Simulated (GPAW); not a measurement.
# 2H-CrTe2 monolayer in an electric field, part 2 of 2

Aim: the dipole that a field along the normal induces in 2H-CrTe2 monolayer.

GPAW 26.7.0; GPAW, PAW setups; layer in a repeated cell with vacuum, relaxation of atoms and in-plane cell (the session's first sound run).

So far, upper work function (eV): step 3 (plane waves, PBE) 4.57.

## 7. Field on

Level of this step: GPAW, PAW setups; slab in vacuum (GPAW).

Contents of run.py:

```python
import json
import numpy as np
from ase import Atoms
from gpaw import GPAW, PW
from gpaw.external import ConstantElectricField

slab = Atoms(
    ['Te', 'Cr', 'Te'],
    positions=[
        [-0.00000, 2.00418, 8.00000],
        [0.00000, -0.00000, 9.70527],
        [-0.00000, 2.00418, 11.41055]],
    cell=[[3.47135, -0.0, 0.0], [-1.73568, 3.00628, 0.0], [0.0, 0.0, 19.4105]],
    pbc=[True, True, False])

slab.calc = GPAW(mode=PW(400), xc='PBE', kpts={'size': (9, 9, 1), 'gamma': True},
                 occupations={'name': 'fermi-dirac', 'width': 0.05}, nbands='160%',
                 convergence={'density': 1e-05}, maxiter=200,
                 poissonsolver={'dipolelayer': 'xy'},
                 external=ConstantElectricField(0.05, [0, 0, 1]),
                 symmetry={'tolerance': 1e-3}, txt='slab.txt')
result = {}
energy = slab.get_potential_energy()
fermi = slab.calc.get_fermi_level()
v = slab.calc.get_electrostatic_potential().mean((0, 1)) - fermi
n = slab.calc.get_pseudo_density().mean((0, 1))
L = slab.cell[2, 2]
z = np.arange(len(v)) * L / len(v)
low, high = slab.positions[:, 2].min(), slab.positions[:, 2].max()
below, above = np.interp([low - 5.8, high + 5.8], z, v)
slopes = [np.interp(x, z, np.gradient(v, z)) for x in (low - 5.8, high + 5.8)]
eps = np.array([[slab.calc.get_eigenvalues(k, s) for k in range(len(slab.calc.get_ibz_k_points()))]
                for s in range(slab.calc.get_number_of_spins())]) - fermi
top, bottom = eps[eps < 0].max(), eps[eps > 0].min()
dipole = slab.get_dipole_moment()[2]
print(f'energy {energy:.4f} eV, Fermi level {fermi:.4f} eV, dipole {dipole:.5f} e A')
print(f'potential 5.8 A off the faces, from the Fermi level: lower {below:.4f} eV, upper {above:.4f} eV')
print(f'slope of the potential there: lower {slopes[0]:.5f}, upper {slopes[1]:.5f} eV/A')
print(f'nearest levels on the mesh: {top:.4f} and {bottom:.4f} eV')
print('magnetic moment', round(slab.get_magnetic_moment(), 3))
result.update(energy=energy, fermi=fermi, dipole=dipole, below=below, above=above, slopes=slopes, edges=[top, bottom],
              z=z.tolist(), v=v.tolist(), n=n.tolist(), positions=slab.positions.tolist(),
              forces=slab.get_forces(apply_constraint=False).tolist(), moments=slab.get_magnetic_moments().tolist())
json.dump(result, open('result.json', 'w'))
```

The run is started by

```sh
> OMP_NUM_THREADS=1 OPENBLAS_NUM_THREADS=1 python run.py
```

Output:

```text
energy -16.0677 eV, Fermi level -0.2641 eV, dipole 0.01782 e A
potential 5.8 A off the faces, from the Fermi level: lower 4.7298 eV, upper 4.4208 eV
slope of the potential there: lower 0.00005, upper -0.00006 eV/A
nearest levels on the mesh: -0.2641 and 0.2612 eV
magnetic moment 0.0
```

The job ended after 51 s (1 thread of AMD EPYC 7B13 (Zen 3), shared host; peak memory 0.24 GiB).

Electrostatic potential energy of an electron (without an applied field's), less the Fermi level, planar mean against z:

z (Å), electrostatic potential energy of an electron (without an applied field's), less the Fermi level, planar mean (eV) and a bar from the least value:
```
      0.0        4.6 ##############################
      0.5        4.7 ##############################
      1.0        4.7 ##############################
      1.5        4.7 ##############################
      2.0        4.7 ##############################
      2.5        4.7 ##############################
      3.0        4.7 ##############################
      3.5        4.7 ##############################
      4.0        4.7 ##############################
      4.5        4.7 ##############################
      5.0        4.7 ##############################
      5.5        4.7 ##############################
      6.0        4.5 ##############################
      6.5        3.6 #############################
      7.0        0.5 #########################
      7.5       -9.8 #############
      8.0      -21.7 
      8.5      -10.6 #############
      9.0       -4.2 ####################
      9.5      -10.1 #############
     10.0       -8.8 ###############
     10.5       -4.3 ####################
     11.0      -13.3 ##########
     11.5      -21.2 #
     12.0       -7.4 ################
     12.5        1.1 ##########################
     13.0        3.6 #############################
     13.5        4.2 #############################
     14.0        4.4 ##############################
     14.5        4.4 ##############################
     15.0        4.4 ##############################
     15.5        4.4 ##############################
     16.0        4.4 ##############################
     16.5        4.4 ##############################
     17.0        4.4 ##############################
     17.5        4.4 ##############################
     18.0        4.4 ##############################
     18.5        4.4 ##############################
     19.0        4.4 ##############################
```

## 8. In a field

run.py: that of step 7 with these lines changed.

```diff
@@ -19,3 +19,3 @@
                  poissonsolver={'dipolelayer': 'xy'},
-                 external=ConstantElectricField(0.05, [0, 0, 1]),
+                 external=ConstantElectricField(0.1, [0, 0, 1]),
                  symmetry={'tolerance': 1e-3}, txt='slab.txt')
```

Output:

```text
energy -16.0690 eV, Fermi level -0.2645 eV, dipole 0.03564 e A
potential 5.8 A off the faces, from the Fermi level: lower 4.8850 eV, upper 4.2670 eV
slope of the potential there: lower 0.00004, upper -0.00006 eV/A
nearest levels on the mesh: -0.2641 and 0.2612 eV
magnetic moment 0.0
```

Elapsed: 49 s, on 1 thread; peak memory 0.24 GiB.

The dipole is now 0.0356 e Å, against 5.1e-5 in the run without a field.

## 9. In a field

run.py: that of step 8 with these lines changed.

```diff
@@ -19,3 +19,3 @@
                  poissonsolver={'dipolelayer': 'xy'},
-                 external=ConstantElectricField(0.1, [0, 0, 1]),
+                 external=ConstantElectricField(0.2, [0, 0, 1]),
                  symmetry={'tolerance': 1e-3}, txt='slab.txt')
```

Output:

```text
energy -16.0744 eV, Fermi level -0.2663 eV, dipole 0.07130 e A
potential 5.8 A off the faces, from the Fermi level: lower 5.1970 eV, upper 3.9606 eV
slope of the potential there: lower 0.00003, upper -0.00007 eV/A
nearest levels on the mesh: -0.2641 and 0.2612 eV
magnetic moment 0.0
```

Wall time 53 s (1 thread); peak memory 0.24 GiB.

The electrostatic potential energy of an electron (without an applied field's), less the Fermi level, planar mean by z:

z (Å), electrostatic potential energy of an electron (without an applied field's), less the Fermi level, planar mean (eV) and a bar from the least value:
```
      0.0        4.6 #############################
      0.5        5.2 ##############################
      1.0        5.2 ##############################
      1.5        5.2 ##############################
      2.0        5.2 ##############################
      2.5        5.2 ##############################
      3.0        5.2 ##############################
      3.5        5.2 ##############################
      4.0        5.2 ##############################
      4.5        5.2 ##############################
      5.0        5.2 ##############################
      5.5        5.1 ##############################
      6.0        4.9 ##############################
      6.5        4.1 #############################
      7.0        0.9 #########################
      7.5       -9.5 #############
      8.0      -21.5 
      8.5      -10.5 ############
      9.0       -4.1 ####################
      9.5      -10.1 #############
     10.0       -8.8 ##############
     10.5       -4.4 ###################
     11.0      -13.5 #########
     11.5      -21.5 
     12.0       -7.8 ###############
     12.5        0.8 #########################
     13.0        3.2 ############################
     13.5        3.8 ############################
     14.0        3.9 #############################
     14.5        3.9 #############################
     15.0        4.0 #############################
     15.5        4.0 #############################
     16.0        4.0 #############################
     16.5        4.0 #############################
     17.0        4.0 #############################
     17.5        4.0 #############################
     18.0        4.0 #############################
     18.5        4.0 #############################
     19.0        4.0 #############################
```

The dipole is now 0.0713 e Å, against 5.1e-5 in the run without a field.

## 10. Field on

run.py: that of step 9 with these lines changed.

```diff
@@ -19,3 +19,3 @@
                  poissonsolver={'dipolelayer': 'xy'},
-                 external=ConstantElectricField(0.2, [0, 0, 1]),
+                 external=ConstantElectricField(0.3, [0, 0, 1]),
                  symmetry={'tolerance': 1e-3}, txt='slab.txt')
```

Output:

```text
energy -16.0833 eV, Fermi level -0.2693 eV, dipole 0.10699 e A
potential 5.8 A off the faces, from the Fermi level: lower 5.5111 eV, upper 3.6560 eV
slope of the potential there: lower 0.00001, upper -0.00007 eV/A
nearest levels on the mesh: -0.2641 and 0.2612 eV
magnetic moment 0.0
```

Wall time 53 s (1 thread); peak memory 0.24 GiB.

The dipole is now 0.107 e Å, against 5.1e-5 in the run without a field.

## 11. The series

The members are put on one axis.

This step: induced dipole against applied field (GPAW 26.7.0).

Table of dipole along the normal by field:

| field (V/Å) | dipole along the normal (e·Å) |
| --- | --- |
| -0.200 | -0.0713 |
| -0.100 | -0.0356 |
| -0.050 | -0.0178 |
| 0.000 | 5.1e-5 |
| 0.050 | 0.0178 |
| 0.100 | 0.0356 |
| 0.200 | 0.0713 |
| 0.300 | 0.107 |

## 12. A changed run

One more run, with changed settings.

This step: GPAW, PAW setups; slab in vacuum (GPAW 26.7.0).

run.py: that of step 10 with these lines changed.

```diff
@@ -3,4 +3,3 @@
 from ase import Atoms
-from gpaw import GPAW, PW
-from gpaw.external import ConstantElectricField
+from gpaw import GPAW
 
@@ -15,7 +14,6 @@
 
-slab.calc = GPAW(mode=PW(400), xc='PBE', kpts={'size': (9, 9, 1), 'gamma': True},
+slab.calc = GPAW(mode='fd', h=0.4, xc='PBE', kpts={'size': (9, 9, 1), 'gamma': True},
                  occupations={'name': 'fermi-dirac', 'width': 0.05}, nbands='160%',
-                 convergence={'density': 1e-05}, maxiter=200,
+                 convergence={'density': 1e-05}, maxiter=75,
                  poissonsolver={'dipolelayer': 'xy'},
-                 external=ConstantElectricField(0.3, [0, 0, 1]),
                  symmetry={'tolerance': 1e-3}, txt='slab.txt')
```

Output:

```text
energy -135.4860 eV, Fermi level -4.3399 eV, dipole 0.00075 e A
potential 5.8 A off the faces, from the Fermi level: lower 4.3463 eV, upper 4.3335 eV
slope of the potential there: lower -0.00003, upper 0.00003 eV/A
nearest levels on the mesh: -0.0613 and 0.0836 eV
magnetic moment 0.0
```

Wall time 17 s (1 thread); peak memory 0.14 GiB.

The run finished. A setting was moved off its sound value on purpose, so it serves as a test and not as the result.

The fault put into the input: a grid far too coarse (mode = "fd" and h = 0.4).

The two runs compared:

| quantity | this run | sound run | difference |
| --- | --- | --- | --- |
| upper work function (eV) | 4.3335 | 4.5704 | -0.237 |
| lower work function (eV) | 4.3463 | 4.5795 | -0.233 |

One result that differs is the upper work function, 4.33 eV against 4.57 eV.

## 13. What came out

```yaml
work_function_upper_and_lower_face_fermi_level_placed_in_the_gap_by_the_smearing: 4.570 and 4.580 eV
ionisation_energy_from_the_upper_face_highest_filled_level_on_the_mesh: 4.83 eV
electron_affinity_from_the_upper_face_lowest_empty_kohn_sham_level_on_the_mesh: 4.31 eV
dipole_along_the_normal: 5.1e-5 e Å, near the numerical noise
induced_dipole_per_field: 0.357 e Å per V/Å
out_of_plane_polarisability_per_area_alpha_eps_0_a: 6.18 Å
```

**Reading.** The field induces 0.357 e Å per V/Å, a polarisable thickness α/(ε0 A) of 6.18 Å beside 3.41 Å between the outermost nuclei. A perfect conductor would give the distance between its two image planes; a dielectric of thickness t gives t(1 - 1/ε). The levels nearest the Fermi level on the mesh lie 0.525 eV apart, so the slab is gapped there: the smearing puts the Fermi level inside the gap, and from either face the ionisation energy is the work function plus 0.26 eV. Both are Kohn-Sham levels on the mesh, and semilocal gaps are too small, so the affinity tends to come out too large and the ionisation energy too small. The induced dipole is linear in the field over this range. The starting lattice was a guess from atomic radii; the relaxation moved it by -6 %. With elements this heavy, spin-orbit coupling can move band edges by tenths of an eV. The runs had no spin polarisation, so a magnetic state, which thin layers of d-metal atoms can have, wasn't tested. The layer's cell and atoms come from the relaxation; spin-orbit coupling and temperature are left out.

[Logs are printed without paths, hosts, clocks, repeated set-up lines and the standing remarks that a program may print on its own settings, such as how far it seeks lower states.]

[Hosts, paths, dates, database ids (printed as entryN), source tags and the programs' standing remarks are cut or masked in the printed files.]
